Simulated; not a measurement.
**Si on Pb(110): change of the work function**

Aim: the work function of Pb(110) at several coverages of Si (longbridge site), and the dipole that each adsorbate carries.

Calculated with an electronic-structure code; plane-wave DFT, PBE, built-in PAW, in the first sound run; inputs show where later runs differ.

This is a report of a sequence of runs, with most program output left out.

### Step 1. The starting structure

The cell holds 5 atoms: 5 Pb. Its edges and angles: a = 4.950 Å, b = 3.500 Å, c = 25.000 Å, α = 90.0°, β = 90.0°, γ = 90.0°. Vacuum lies along c.

### Step 2. The clean slab

The bare slab comes first, as the zero from which every change is counted. The two lowest layers are held at bulk places and the upper ones relax. The dipole correction removes the false field that a one-sided slab makes across the periodic vacuum, so each face gets a flat vacuum level of its own.

input.yaml

```yaml
crystal:
  lattice:
    - [4.95, 0.0, 0.0]
    - [0.0, 3.5001785669, 0.0]
    - [0.0, 0.0, 25.0003571337]
  atoms:
    - { symbol: Pb, position: [0.0, 0.0, 0.3599948573] }
    - { symbol: Pb, position: [0.5, 0.5, 0.4299974287] }
    - { symbol: Pb, position: [0.0, 0.0, 0.5] }
    - { symbol: Pb, position: [0.5, 0.5, 0.5700025713] }
    - { symbol: Pb, position: [0.0, 0.0, 0.6400051427] }
kpoints:
  mp_grid: { grid: [6, 9, 1] }
hamiltonian:
  xc: pbe
scf:
  occupations: { method: fermi_dirac, width: 0.1 }
  convergence: { dr2_threshold: 1.0e-08 }
efield:
  axis: 3
  dipole_correction: true
  ramp_position: 0.97
  ramp_width: 0.06
relax:
  f_tol: 0.02
  max_steps: 60
  constraints: [{ sites: [0, 1] }]
output:
  write_potential: true
  write_density: true
  volumetric_format: npy
```

Launch:

```sh
$ dft run input.yaml --threads 4 --pin off --max-ram 12288MiB --backend cpu --events-out ev --progress --plain --runs-dir out
```

Wall time 27 s (4 threads of Arm Neoverse V1, shared host); peak memory 0.87 GiB.

Relaxation path:

```
step  energy less that of the first step (eV)  largest force component (eV/Å)
   1                                   0.0000                          0.3240
   2                                  -0.0246                          0.0983
   3                                  -0.0276                          0.0130
```

Forces are held to the 4 operations that the run works with; a distortion that breaks them can't arise in this run.

The atoms that moved most (Å):

```
atom     dx     dy      dz  length
 Pb4  0.000  0.000   0.130   0.130
 Pb5  0.000  0.000  -0.063   0.063
```

The relaxed structure:

```xyz
5
Lattice="4.9500 0.0000 0.0000 0.0000 3.5002 0.0000 0.0000 0.0000 25.0004" Properties=species:S:1:pos:R:3
Pb    0.0000    0.0000    9.0000
Pb    2.4750    1.7501   10.7501
Pb    0.0000    0.0000   12.5048
Pb    2.4750    1.7501   14.3804
Pb    0.0000    0.0000   15.9378
```

Numbers from this step:

```yaml
energy_at_zero_smearing: -59531.2774 eV
work_function_upper_face: 3.698 eV
work_function_lower_face: 3.671 eV
dipole_along_the_normal: -0.002570 e·Å
step_between_the_vacuum_levels: 0.02684 eV
```

Running mean over 1.75 Å of the planar mean; the ramp of the sawtooth is left out. The electron's electrostatic potential energy less the Fermi level by z:

z (Å), electron's electrostatic potential energy less the Fermi level (eV) and a bar from the least value:
```
      3.5       3.67 ##############################
      4.0       3.67 ##############################
      4.5       3.67 ##############################
      5.0       3.67 ##############################
      5.5       3.66 ##############################
      6.0       3.63 ##############################
      6.5       3.53 ##############################
      7.0       3.22 #############################
      7.5       2.09 #########################
      8.0      -0.32 ##################
      8.5      -2.93 ##########
      9.0      -4.77 #####
      9.5      -5.33 ###
     10.0      -5.44 ###
     10.5      -5.45 ###
     11.0      -5.45 ###
     11.5      -5.47 ###
     12.0      -5.47 ###
     12.5      -5.33 ###
     13.0      -4.96 ####
     13.5      -4.88 #####
     14.0      -5.13 ####
     14.5      -6.00 #
     15.0      -6.43 
     15.5      -6.25 #
     16.0      -5.09 ####
     16.5      -2.71 ###########
     17.0       0.01 ###################
     17.5       2.34 ##########################
     18.0       3.31 #############################
     18.5       3.58 ##############################
     19.0       3.66 ##############################
     19.5       3.69 ##############################
     20.0       3.69 ##############################
     20.5       3.70 ##############################
     21.0       3.70 ##############################
     21.5       3.70 ##############################
```

The relaxation took 3 steps and lowered the energy by 0.028 eV; the largest force on the free atoms ends at 0.013 eV/Å.

The work function of the upper face is 3.70 eV.

### Step 3. Adsorbate added, k-mesh 2×3×1, coverage 0.111 ML

System of this step: Si/Pb(110). The cell holds 46 atoms: 45 Pb and 1 Si. Cell: a = 14.850 Å, b = 10.501 Å, c = 26.013 Å, α = 90.0°, β = 90.0°, γ = 90.0°. Vacuum lies along c.

The clean slab as it ended is repeated in the plane and the adsorbate is set on one face; the cell's size fixes the coverage, and the k-mesh shrinks with it to keep the sampling density about even. Adsorbate and upper layers relax, since the dipole depends on the height.

input.yaml

```yaml
crystal:
  lattice:
    - [14.85, 0.0, 0.0]
    - [0.0, 10.5005357007, 0.0]
    - [0.0, 0.0, 26.0131110766]
  atoms:
    - { symbol: Pb, position: [0.0, 0.0, 0.3459793784] }
    - { symbol: Pb, position: [0.1666666667, 0.1666666667, 0.4132565787] }
    - { symbol: Pb, position: [0.0, 0.0, 0.480711242] }
    - { symbol: Pb, position: [0.1666666667, 0.1666666667, 0.5528132275] }
    - { symbol: Pb, position: [0.0, 0.0, 0.6126836463] }
    - { symbol: Pb, position: [0.0, 0.3333333333, 0.3459793784] }
    - { symbol: Pb, position: [0.1666666667, 0.5, 0.4132565787] }
    - { symbol: Pb, position: [0.0, 0.3333333333, 0.480711242] }
[... 34 atom lines left out ...]
    - { symbol: Pb, position: [0.6666666667, 0.6666666667, 0.480711242] }
    - { symbol: Pb, position: [0.8333333333, 0.8333333333, 0.5528132275] }
    - { symbol: Pb, position: [0.6666666667, 0.6666666667, 0.6126836463] }
    - { symbol: Si, position: [0.1666666667, 0.0, 0.6540206216] }
kpoints:
  mp_grid: { grid: [2, 3, 1] }
hamiltonian:
  xc: pbe
scf:
  occupations: { method: fermi_dirac, width: 0.1 }
  convergence: { dr2_threshold: 1.0e-08 }
efield:
  axis: 3
  dipole_correction: true
  ramp_position: 0.97
  ramp_width: 0.06
relax:
  f_tol: 0.02
  max_steps: 60
  constraints:
    - { sites: [0, 1, 5, 6, 10, 11, 15, 16, 20, 21, 25, 26, 30, 31, 35, 36, 40, 41] }
output:
  bader: true
  write_potential: true
  write_density: true
  volumetric_format: npy
```

The job ended after 26 min (4 threads; peak memory 8.7 GiB; 1.7 h of CPU time).

Step by step:

```
step  energy less that of the first step (eV)  largest force component (eV/Å)
   1                                   0.0000                          0.3050
   2                                  -0.1403                          0.1992
   3                                  -0.1701                          0.0405
   4                                  -0.1736                          0.0240
   5                                  -0.1746                          0.0062
```

The run keeps the 4 symmetry operations that it works with, so distortions that break them were not tested.

The atoms that moved most (Å):

```
atom      dx      dy      dz  length
 Pb5  -0.126   0.000   0.295   0.321
Pb20   0.126   0.000   0.295   0.321
 Pb4   0.000  -0.018   0.217   0.218
Pb14   0.000   0.018   0.217   0.218
Pb35   0.000   0.000  -0.073   0.073
Pb18  -0.071   0.000   0.010   0.071
 Pb3   0.071   0.000   0.010   0.071
Pb34  -0.012   0.030  -0.057   0.065
```

This step gave:

```
energy at zero smearing        : -536415.9884 eV
work function, upper face      : 3.841 eV
work function, lower face      : 3.652 eV
dipole along the normal        : -0.1632 e·Å
step between the vacuum levels : 0.1894 eV
```

Running mean over 1.75 Å of the planar mean; the ramp of the sawtooth is left out. The electron's electrostatic potential energy less the Fermi level by z:

```
z (Å)  electron's electrostatic potential energy less the Fermi level (eV)
  3.5                                                                 3.65
  4.0                                                                 3.65
  4.5                                                                 3.65
  5.0                                                                 3.65
  5.5                                                                 3.64
  6.0                                                                 3.61
  6.5                                                                 3.52
  7.0                                                                 3.20
  7.5                                                                 2.07
  8.0                                                               -0.324
  8.5                                                                -2.93
  9.0                                                                -4.78
  9.5                                                                -5.33
 10.0                                                                -5.45
 10.5                                                                -5.46
 11.0                                                                -5.49
 11.5                                                                -5.52
 12.0                                                                -5.51
 12.5                                                                -5.33
 13.0                                                                -4.89
 13.5                                                                -4.75
 14.0                                                                -4.97
 14.5                                                                -5.76
 15.0                                                                -6.17
 15.5                                                                -6.09
 16.0                                                                -5.31
 16.5                                                                -3.43
 17.0                                                               -0.870
 17.5                                                                 1.59
 18.0                                                                 3.00
 18.5                                                                 3.56
 19.0                                                                 3.75
 19.5                                                                 3.82
 20.0                                                                 3.83
 20.5                                                                 3.84
 21.0                                                                 3.84
 21.5                                                                 3.84
 22.0                                                                 3.84
 22.5                                                                 3.84
```

The relaxation took 5 steps and lowered the energy by 0.17 eV; the largest force on the free atoms ends at 0.0062 eV/Å.

The covered face has 3.84 eV, +0.14 eV against the clean one; the bare back face has moved by -0.02 eV, a measure of how thin the slab is.

[end of part 1 of 3]

[Logs are printed without paths, hosts, clocks, repeated set-up lines and the standing remarks that a program may print on its own settings, such as how far it seeks lower states.]

[Hosts, paths, dates, database ids (printed as entryN), source tags and the programs' standing remarks are cut or masked in the printed files.]

[Maps of the electrostatic potential energy from the program leave out the sawtooth potential of an applied field or a dipole correction, so their vacuum need not be flat; planar profiles and work functions include it.]
